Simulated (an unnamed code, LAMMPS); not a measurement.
# Mg2+ TFSI- in gamma-butyrolactone at 330 K (110 atoms): a short ab initio trajectory, part 3 of 3

Wanted: a short trajectory of Mg2+ TFSI- in gamma-butyrolactone at 330 K (110 atoms) with its pair distributions.

unnamed code; Kohn-Sham DFT, PBE+D4, PAW (set soft_2), plane waves.

The cell: 4 N, 8 S, 24 O, 24 C, 24 F, 24 H and 2 Mg. The network of contacts between molecules at the start is that of the classical potential that made the cell. The density was typed from a rule of thumb and may lie off the real one at this temperature. Only the Γ point is sampled, in a cell whose shortest periodic width is 11 Å.

So far. Step 4 (Dynamics started at 330 K): Over the second half of 150 fs the temperature averages 386 K, falling from about 412 to 366 K (means over the first and last quarter of that half). The conserved energy stays within 0.071 meV/atom, peak to peak. From first frame to last H has the largest mean square displacement, 0.58 Å² at the end; the farthest move is 1.30 Å. The mean temperature of 386 K lies well off the 330 K of the input, so the thermostat hasn't yet brought the run to equilibrium.

## Step 6: Single point at the last frame

The last frame is solved once more, with the analyses that the dynamics left out.

Input file input.yaml:

```yaml
crystal:
  lattice:
    - [11.4098, 0.0, 0.0]
    - [0.0, 11.4098, 0.0]
    - [0.0, 0.0, 11.4098]
  atoms:
    - { symbol: "N", position: [0.80945, 0.65229, 0.17865] }
    - { symbol: S, position: [0.93575, 0.70401, 0.13923] }
    - { symbol: O, position: [0.00171, 0.61316, 0.08071] }
    - { symbol: O, position: [0.99612, 0.771, 0.22889] }
    - { symbol: C, position: [0.89929, 0.81993, 0.03545] }
    - { symbol: F, position: [0.88754, 0.9183, 0.0867] }
    - { symbol: F, position: [0.79866, 0.78452, 0.97621] }
    - { symbol: F, position: [0.9814, 0.82969, 0.95055] }
    - { symbol: S, position: [0.73754, 0.74293, 0.26787] }
    - { symbol: O, position: [0.67208, 0.82934, 0.20532] }
    - { symbol: O, position: [0.8014, 0.78166, 0.36718] }
    - { symbol: C, position: [0.63477, 0.62986, 0.32646] }
    - { symbol: F, position: [0.6905, 0.52931, 0.33218] }
    - { symbol: F, position: [0.55112, 0.6179, 0.25142] }
    - { symbol: F, position: [0.5845, 0.66386, 0.4272] }
    - { symbol: "N", position: [0.32064, 0.85195, 0.20378] }
    - { symbol: S, position: [0.29299, 0.81212, 0.33207] }
    - { symbol: O, position: [0.33401, 0.6996, 0.36491] }
    - { symbol: O, position: [0.18194, 0.84546, 0.38708] }
    - { symbol: C, position: [0.40368, 0.91149, 0.39836] }
    - { symbol: F, position: [0.50519, 0.87155, 0.35924] }
    - { symbol: F, position: [0.41427, 0.91642, 0.51531] }
    - { symbol: F, position: [0.38886, 0.02142, 0.3603] }
    - { symbol: S, position: [0.27638, 0.8013, 0.0821] }
    - { symbol: O, position: [0.19253, 0.87589, 0.02359] }
    - { symbol: O, position: [0.25146, 0.67573, 0.0826] }
    - { symbol: C, position: [0.42218, 0.83364, 0.00758] }
    - { symbol: F, position: [0.46244, 0.74674, 0.93487] }
    - { symbol: F, position: [0.49917, 0.84519, 0.09639] }
    - { symbol: F, position: [0.41897, 0.93135, 0.94774] }
    - { symbol: "N", position: [0.8342, 0.38309, 0.90977] }
    - { symbol: S, position: [0.95144, 0.30893, 0.87987] }
    - { symbol: O, position: [0.04846, 0.37455, 0.9305] }
    - { symbol: O, position: [0.96619, 0.25741, 0.76368] }
    - { symbol: C, position: [0.9498, 0.17432, 0.98233] }
    - { symbol: F, position: [0.05366, 0.11329, 0.98859] }
    - { symbol: F, position: [0.85979, 0.10136, 0.94593] }
    - { symbol: F, position: [0.92685, 0.20148, 0.09221] }
    - { symbol: S, position: [0.70271, 0.34586, 0.87632] }
    - { symbol: O, position: [0.64951, 0.27276, 0.97013] }
    - { symbol: O, position: [0.67818, 0.30675, 0.7563] }
    - { symbol: C, position: [0.6329, 0.48913, 0.89757] }
    - { symbol: F, position: [0.68667, 0.5829, 0.84651] }
    - { symbol: F, position: [0.6213, 0.51661, 0.01416] }
    - { symbol: F, position: [0.52645, 0.48573, 0.84896] }
    - { symbol: "N", position: [0.08443, 0.53711, 0.6642] }
    - { symbol: S, position: [0.10056, 0.64913, 0.73581] }
    - { symbol: O, position: [0.13186, 0.61197, 0.85564] }
    - { symbol: O, position: [0.01125, 0.73617, 0.71805] }
    - { symbol: C, position: [0.25186, 0.73281, 0.70956] }
    - { symbol: F, position: [0.2555, 0.83077, 0.77731] }
    - { symbol: F, position: [0.25067, 0.75815, 0.59467] }
    - { symbol: F, position: [0.34417, 0.66569, 0.73231] }
    - { symbol: S, position: [0.9986, 0.52798, 0.54579] }
    - { symbol: O, position: [0.01084, 0.41323, 0.49543] }
    - { symbol: O, position: [0.00338, 0.6347, 0.46899] }
    - { symbol: C, position: [0.83504, 0.53647, 0.60091] }
    - { symbol: F, position: [0.78573, 0.6313, 0.56413] }
    - { symbol: F, position: [0.8467, 0.53018, 0.71458] }
    - { symbol: F, position: [0.7823, 0.44142, 0.56704] }
    - { symbol: O, position: [0.15755, 0.41619, 0.15911] }
    - { symbol: C, position: [0.22242, 0.39455, 0.24273] }
    - { symbol: C, position: [0.213, 0.28258, 0.31611] }
    - { symbol: C, position: [0.326, 0.29399, 0.39311] }
    - { symbol: C, position: [0.35554, 0.4196, 0.38809] }
    - { symbol: O, position: [0.30534, 0.45904, 0.27832] }
    - { symbol: H, position: [0.21585, 0.20588, 0.26645] }
    - { symbol: H, position: [0.13128, 0.29545, 0.36151] }
    - { symbol: H, position: [0.4054, 0.25154, 0.36483] }
    - { symbol: H, position: [0.31076, 0.26237, 0.48336] }
    - { symbol: H, position: [0.32694, 0.47567, 0.46334] }
    - { symbol: H, position: [0.45287, 0.42266, 0.39465] }
    - { symbol: O, position: [0.98365, 0.89944, 0.54577] }
    - { symbol: C, position: [0.89481, 0.93174, 0.59556] }
    - { symbol: C, position: [0.88093, 0.99864, 0.70622] }
    - { symbol: C, position: [0.74896, 0.99207, 0.72625] }
    - { symbol: C, position: [0.69581, 0.96429, 0.60373] }
    - { symbol: O, position: [0.79384, 0.91825, 0.54252] }
    [... 26 atom lines left out ...]
    - { symbol: H, position: [0.63592, 0.23821, 0.32601] }
    - { symbol: H, position: [0.70774, 0.25324, 0.1994] }
    - { symbol: H, position: [0.83267, 0.34984, 0.31565] }
    - { symbol: H, position: [0.79033, 0.27171, 0.44734] }
    - { symbol: Mg, position: [0.14792, 0.52867, 0.01359] }
    - { symbol: Mg, position: [0.00755, 0.82277, 0.39265] }
kpoints:
  mp_grid: { grid: [1, 1, 1] }
hamiltonian:
  xc: pbe
  dispersion: d4
scf:
  occupations: { method: fixed }
output:
  forces: true
  stress: true
  populations: true
  dos:
    method: { smearing: { sigma: 0.08 } }
    de: 0.1
    projected: { site_lists: { C: [C], F: [F], H: [H], Mg: [Mg], "N": ["N"] } }
  eigenvalues: true
  write_density: true
  write_potential: true
  volumetric_format: npy
  elf: true
```

Command:

```sh
$ dft run input.yaml --threads 4 --pin off --max-ram 8192MiB --backend cpu --events-out ev --progress --plain --runs-dir out
```

Numbers of over 12 decimals in the logs are rounded to 6 here.

The log of the run:

```text
[...]
Crystal: 110 atoms, lattice volume = 1485.368 Å³
Basis set: ecut = 420 eV, 28991 PW (Γ), exchange–correlation on 160×160×160 points (8 copies of the dense FFT grid, shifted against one another)
Bands: 370, of which v1, the nominal top of the filled ones, is band 260 counted from 1 (259 counted from 0)
Symmetry: 1 space group operations
[...]
k-points: 1
[...]
SCF iter   1: F=—  HF=-51999.495736 eV  |F-HF|=—  |Δ(HF+E_count)|=         —  Δρ=6.29e-3  dr2=5.57e-1  ethr=1.77e-3  ⟨swp⟩=4.0  Hψ=1402  notcnv=0  defer=107
[...]
SCF iter  11: F=-51999.331795 eV  HF=-51999.331795 eV  |F-HF|=6.26e-9  |Δ(HF+E_count)|=   3.14e-8  Δρ=9.37e-7  dr2=1.45e-8  ethr=1.92e-11  ⟨swp⟩=21.0  Hψ=3259  notcnv=0
SCF 1 converged in 11 iterations: F = -51999.331795 eV  dr2 = 1.45e-8
[...]
WARN: The input density's exchange-correlation potential varies sharply where the density is thin. Do not read a vacuum level from v_tot or v_xc, or from such a field of the output density. On a cell that repeats whose density bears no net charge and no dipole along the vacuum's axis use v_es (v_loc + v_h of the components); [...]
SCF converged after 11 iterations
Free energy (F): -51999.331795 eV
[...]
Internal energy: -51999.331795 eV  (E = F + TS)
E sigma→0 (E₀):  -51999.331795 eV
Fermi energy:    0.055692 eV
[...]
--- Forces (eV/Å), atoms counted from 1 ---
  atom   1  N      1.50523279     1.15514751     0.21828045
  atom   2  S     -2.50547937    -1.44622619     0.93330849
  atom   3  O      0.05735507    -0.18923432    -0.30948246
  atom   4  O      1.15284929     0.06337294     0.31510666
  atom   5  C     -0.14248192    -1.82592411    -3.57982518
  atom   6  F     -0.66346944     1.73391154     1.06009683
  atom   7  F      0.59456763     0.65880114     0.78326379
  atom   8  F     -0.03329117    -0.07203447     0.31624012
  atom   9  S     -0.24276021    -1.60678067    -1.82628657
  atom  10  O     -0.10597513     0.44408331    -0.28924288
  atom  11  O      1.88580335     0.52461678     2.03455325
  atom  12  C      0.01435397     1.03946329    -0.28000122
  atom  13  F      0.61096182    -1.22036177     1.17326027
  atom  14  F     -1.88768243    -0.27779472    -1.83318706
[...]
atom 109  Mg     0.34223482    -0.39490821    -0.10362604
  atom 110  Mg    -0.64333157     0.05265989     0.12515607
  max |Σ_I F_I| component: 1.01e-4 eV/Å
--- Stress (GPa, compression-positive) ---
        0.461138       0.008465      -0.028536
        0.008465       1.866614       0.310710
       -0.028537       0.310709       1.338786
  P = ⅓ Tr σ = 1.2222 GPa (12.222 kbar)
--- Band table (eV) ---
[...]
--- Löwdin populations: 110 sites ---
  site symbol       q [e]
     0      N      5.8500
     1      S      3.8044
     2      O      6.7708
[...]
109     Mg      8.3726
  spilling = 0.014614 (of n_electrons = 520.000000)
```

Elapsed: 21 s, on 4 threads of Arm Neoverse V2, shared host; peak memory 1.9 GiB.

The program notes that the exchange-correlation potential is rough where the density is thin.

Read from the output:

- free energy: -51999.3318 eV
- free energy per atom: -472.7212 eV/atom
- SCF cycles: 11
- pressure: 1.222 GPa
- r.m.s. force component: 0.9358 eV/Å
- longest force: 4.021 eV/Å
- Fermi energy: 0.05569 eV
- gap (highest filled to lowest empty level): 4.458 eV
- spilling of the projection: 0.01461

Neighbours are counted within 1.85 Å (C-C), 1.62 Å (C-F), 1.34 Å (C-H), 1.73 Å (C-O), 2.21 Å (C-S), 1.93 Å (O-S), 2.75 Å (O-Mg), 2.12 Å (S-N), the cutoffs taken from the dynamics.

Length of the force by element and coordination:

```tsv
element	coordination	atoms	mean length of the force (eV/Å)	spread	least	most
C	all	24	2.08	0.887	0.651	4.02
C	3	4	2.02	1.14	0.825	3.68
C	4	20	2.10	0.827	0.651	4.02
F	all	24	1.15	0.553	0.217	2.65
H	all	24	0.765	0.438	0.108	1.95
Mg	all	2	0.595	0.0624	0.533	0.657
N	all	4	2.02	0.727	1.38	3.23
O	all	24	1.16	0.808	0.201	3.82
O	1	8	0.898	0.537	0.201	1.94
O	2	16	1.29	0.884	0.367	3.82
S	all	8	2.07	0.901	0.806	3.04
```

Löwdin charges by element and coordination (they lack the spilled electrons, 0.069 e an atom on average):

```tsv
element	coordination	atoms	mean charge (e)	spread	least	most
C	all	24	0.216	0.453	-0.353	0.730
C	3	4	0.605	0.0115	0.586	0.616
C	4	20	0.139	0.458	-0.353	0.730
F	all	24	-0.203	0.0213	-0.238	-0.144
H	all	24	0.218	0.0191	0.192	0.255
Mg	all	2	1.62	0.0027	1.62	1.63
N	all	4	-0.867	0.0118	-0.883	-0.85
O	all	24	-0.624	0.209	-0.846	-0.188
O	1	8	-0.711	0.0183	-0.739	-0.679
O	2	16	-0.581	0.244	-0.846	-0.188
S	all	8	2.16	0.042	2.06	2.22
```

Density of states as counts of states in windows of 1 eV (from the Fermi level), total and the larger projections:

```tsv
from (eV)	to (eV)	total	F p	C p	H s	N p
-14	-13	7.1	0.4	1.0	0.5	0.4
-13	-12	11.7	1.6	1.2	0.8	0.4
-12	-11	11.6	3.5	0.8	0.5	0.4
-11	-10	6.2	2.5	0.4	0.0	0.5
-10	-9	21.6	6.9	5.4	1.3	0.2
-9	-8	35.4	20.0	6.5	0.2	0.7
-8	-7	17.3	1.3	3.1	1.0	0.4
-7	-6	24.8	0.9	7.6	2.3	0.5
-6	-5	48.7	26.4	2.1	0.9	1.0
-5	-4	62.2	34.5	9.7	3.2	0.5
-4	-3	42.6	24.1	4.8	1.3	0.9
-3	-2	42.0	1.7	9.3	2.8	2.2
-2	-1	42.8	2.7	4.0	2.3	4.4
-1	0	19.8	0.7	1.8	0.6	3.7
0	1	1.3	0.0	0.0	0.0	0.5
1	4	0.0	0.0	0.0	0.0	0.0
4	5	8.4	0.2	3.6	0.6	0.1
```

The curve was stored every 0.10 eV, coarse against its broadening of 0.08 eV, so these counts are rough.

With fixed occupations the program's Fermi level is the highest filled level; weight inside the gap is the broadening of levels at its edges.

Between -26 and -14 eV lie 93 more states.

The stored curve holds about 488 of the 520 electrons; the rest, give or take the few that broadening carries across the Fermi level, lie in deeper levels below its range.

Not all projections were asked for or kept, so they needn't add up to the total.

The levels nearest the highest filled one (over half full), pooled over k-points and spins:

```tsv
level less the highest filled one (eV)	occupation
-0.561	2
-0.544	2
-0.436	2
-0.391	2
-0.287	2
0	2
4.46	0
4.64	0
4.68	0
4.76	0
5.02	0
5.13	0
```

ELF in the bc plane at fractional x = 0.306, with atoms of N and S and O and H and C within 0.2 Å of it. It is the smooth field of the valence electrons, not physical close to the nuclei.

Values in units of 1e-1, 13 rows by 16 columns, each cell a mean:
```
0.2 1.0 3.2 7.3 6.7 4.2 6.9 7.4 6.0 0.4 0.8 0.5 0.9 0.8 0.3 0.4
2.1 6.8 4.3 6.2 5.1 4.8 5.6 4.9 3.1 0.1 0.2 0.1 0.8 1.8 0.4 0.1
1.8 5.2 5.9 6.7 4.6 6.3 5.3 1.0 0.1 2.1 5.3 2.8 3.8 7.9 4.6 0.3
0.1 0.9 4.9 4.4 7.2 5.3 7.0 2.9 0.2 4.7 7.4 6.5 3.5 5.1 4.1 0.4
0.0 0.6 3.7 5.5 2.8 2.1 3.0 0.9 0.0 1.3 2.3 3.1 4.6 1.6 0.1 0.0
0.2 0.1 0.4 1.5 3.1 1.1 0.3 2.5 1.9 0.1 0.7 5.7 7.3 2.5 0.6 1.3
0.2 0.1 1.3 8.7 9.9 5.3 3.7 9.7 8.8 0.7 1.0 1.4 1.0 0.2 0.8 0.9
3.5 1.9 0.4 5.0 6.0 6.2 6.8 8.0 5.2 1.1 7.2 7.5 4.8 3.8 3.1 1.0
5.3 2.4 0.2 2.7 6.1 4.4 4.7 6.4 4.0 1.3 7.7 7.1 5.3 3.7 4.5 1.1
0.8 0.3 0.7 1.8 1.8 1.6 5.9 6.4 8.3 1.4 2.1 2.7 5.1 7.2 6.1 2.2
0.5 0.0 0.4 0.8 0.3 1.2 2.6 3.4 2.7 0.6 2.5 1.4 5.1 5.5 7.9 5.9
0.1 0.0 0.2 0.6 0.2 0.1 0.5 0.4 0.1 3.6 8.1 6.5 4.7 5.7 3.4 0.9
0.0 0.0 2.5 7.0 4.5 1.1 6.7 6.8 2.1 2.1 6.7 5.2 5.5 5.7 1.8 0.3
```
Columns run along b (11.4 Å), rows up along c (11.4 Å). Atoms in or near the plane, at fractional coordinates: N at (0.85, 0.20), S at (0.81, 0.33), O at (0.46, 0.28), H at (0.26, 0.48), O at (0.43, 0.96), C at (0.35, 0.89), C at (0.35, 0.76), C at (0.22, 0.73), C at (0.15, 0.84), O at (0.24, 0.94).

Electrostatic potential energy in the bc plane at fractional x = 0.306, with atoms of N and S and O and H and C within 0.2 Å of it. With pseudopotentials it is smooth inside the atoms' cores, unlike the true potential.

Ten even steps from '_' (-45 eV) to '@' (7 eV), each cell a mean:
```
@@@@@@@@@@@@++::::++%%##==____--@@@@@@@@@@@@@@@@@@%%%%@@@@@@@@@@
@@@@@@@@%%%%--____::::....__..++@@@@@@@@@@@@@@@@@@@@@@@@@@@@@@@@
@@@@@@##====++======____..**##@@@@@@@@@@@@@@@@@@@@@@@@@@@@@@@@@@
@@@@%%==____--##%%##==--++%%@@@@@@@@@@@@@@@@@@@@@@@@@@@@@@@@@@@@
@@@@%%**::..++##%%##==--++%%@@@@@@@@@@@@@@@@@@@@@@%%**##@@@@@@@@
@@@@@@%%%%**::..==++____..##@@@@@@@@@@@@**--==######++**@@@@@@@@
@@@@@@@@%%**____::**--::++%%@@@@@@@@@@@@==....==++##%%@@@@@@@@@@
@@@@@@@@@@%%++==**%%%%%%%%@@@@@@@@@@@@@@%%****++**%%@@@@@@@@@@@@
@@@@@@@@@@@@@@@@@@@@@@@@@@@@@@@@@@@@@@@@@@@@%%%%##%%@@@@@@@@@@@@
@@@@@@@@@@@@@@@@@@@@@@@@@@@@@@@@@@@@@@@@@@@@@@##**##@@@@@@@@@@@@
@@@@@@@@@@@@@@@@@@@@@@@@@@@@@@@@@@@@@@@@@@@@@@@@%%@@@@@@@@@@@@@@
@@@@@@@@@@@@@@%%++##@@@@@@@@@@%%@@@@@@@@@@@@@@@@@@@@@@@@@@@@@@@@
@@@@@@@@@@@@@@##::==%%@@@@%%##--##@@@@@@@@@@@@@@@@@@@@@@@@@@@@@@
@@@@@@@@@@@@@@%%==::--######****%%@@@@@@@@@@%%%%%%%%%%%%%%%%@@@@
@@@@@@@@@@@@@@##::____****==++%%@@@@@@@@@@++::::++--::==##%%%%@@
@@@@@@@@@@@@@@%%**==++####**++**%%@@@@@@@@==............++%%@@@@
@@@@@@@@@@@@@@@@%%%%%%%%%%==__..++@@@@@@@@@@##**--......++%%@@@@
@@@@@@@@@@@@@@@@@@@@@@%%##--____++@@@@@@@@@@@@%%##++----**%%@@@@
@@@@@@@@@@@@@@@@@@@@@@%%%%##++**%%@@@@@@@@@@@@@@%%##..__..##@@@@
@@@@@@@@@@@@@@@@@@@@@@@@@@@@@@@@@@@@@@@@@@@@@@@@%%**..__::##@@@@
@@@@@@@@@@@@@@@@@@@@@@@@@@@@@@@@@@@@@@@@@@@@%%%%++----==##@@@@@@
@@@@@@@@@@@@@@@@@@@@@@@@@@@@@@@@@@@@@@@@%%******::____::##@@@@@@
@@@@@@@@@@@@@@@@@@@@@@@@@@@@@@@@@@@@@@@@@@####**--....--##@@@@@@
@@@@@@@@@@@@@@@@@@@@@@@@@@##**%%@@@@@@@@@@@@@@%%##++++##%%@@@@@@
```
Columns run along b (11.4 Å; values clipped at the 3rd and 97th percentile), rows up along c (11.4 Å). Atoms in or near the plane, at fractional coordinates: N at (0.85, 0.20), S at (0.81, 0.33), O at (0.46, 0.28), H at (0.26, 0.48), O at (0.43, 0.96), C at (0.35, 0.89), C at (0.35, 0.76), C at (0.22, 0.73), C at (0.15, 0.84), O at (0.24, 0.94).

Mean Löwdin charges: C +0.22, F -0.20, H +0.22, Mg +1.62, N -0.87, O -0.62 e (they miss 1.5 % of the electrons, so they add up to more than the cell's charge).

The surroundings of Mg110, one of the 2 Mg atoms, nearest first, numbered as they follow in the input and with coordinates relative to it.

```tsv
atom	x	y	z	distance (Å)	bonds	Löwdin charge (e)	Fx	Fy	Fz (eV/Å)
Mg110	0.00	0.00	0.00	0.00	6	1.63	-0.64	0.05	0.13
O4	-0.13	-0.59	-1.87	1.96	2	-0.83	1.15	0.06	0.32
O73	-0.27	0.87	1.75	1.97	2	-0.49	1.00	-0.25	-0.08
O19	1.99	0.26	-0.06	2.01	2	-0.83	-0.92	0.58	-0.38
O97	-0.81	1.96	-0.81	2.27	2	-0.47	-0.29	0.50	-0.21
O56	-0.05	-2.15	0.87	2.32	2	-0.81	0.53	-0.92	0.37
O11	-2.35	-0.47	-0.29	2.42	2	-0.77	1.89	0.52	2.03
C74	-1.29	1.24	2.32	2.93	3	0.61	-0.18	0.76	0.27
O78	-2.44	1.09	1.71	3.17	2	-0.21	-1.05	-0.54	-1.22
S2	-0.82	-1.36	-2.89	3.30	4	2.20	-2.51	-1.45	0.93
S17	3.26	-0.12	-0.69	3.33	4	2.22	0.70	0.73	0.23
C98	-1.54	2.95	-0.91	3.45	3	0.59	2.17	-0.44	1.11
S9	-3.08	-0.91	-1.42	3.51	4	2.15	-0.24	-1.61	-1.83
```

The column of bonds counts only the pairs C-C within 1.85 Å, C-F within 1.62 Å, C-H within 1.34 Å, C-O within 1.73 Å, C-S within 2.21 Å, O-S within 1.93 Å, O-Mg within 2.75 Å, S-N within 2.12 Å; other neighbours, such as metal atoms beside each other in a compound, aren't counted, and periodic images can show an atom twice.

## Step 7: Outcome

| Property | Result |
| --- | --- |
| mean temperature, second half | 386.2 K |
| temperature swing, second half | 23.63 K |
| slope of the conserved energy against time, by least squares | -0.1307 meV/atom/ps |
| free energy per atom | -472.7212 eV/atom |
| pressure | 1.222 GPa |
| r.m.s. force component | 0.9358 eV/Å |
| gap (highest filled to lowest empty level) | 4.458 eV |
| wall time of the 3 DFT runs | 38 min |

What this shows: Over the second half of 150 fs the temperature averages 386 K, falling from about 412 to 366 K (means over the first and last quarter of that half). The conserved energy stays within 0.071 meV/atom, peak to peak. The mean temperature of 386 K lies well off the 330 K of the input, so the thermostat hasn't yet brought the run to equilibrium. The run spans 0.15 ps, too short for its means to be equilibrium values. Counting bonds as in the table, 83 % of C atoms have 4, all F atoms have 1, all H atoms have 1 and all Mg atoms have 6 bonded neighbours. Between filled and empty levels lie 4.46 eV (at Γ alone); a semilocal functional tends to put such gaps too low. In a disordered cell it changes from sample to sample and from frame to frame.

**Limits.** The network of contacts between molecules at the start is that of the classical potential that made the cell; DFT moved the atoms only locally, and no bond changed. The pressure of a single frame lacks the kinetic term, about 0.39 GPa here.

[Logs are printed without paths, hosts, clocks, repeated set-up lines and the standing remarks that a program may print on its own settings, such as how far it seeks lower states.]

[Hosts, paths, dates, database ids (printed as entryN), source tags and the programs' standing remarks are cut or masked in the printed files.]
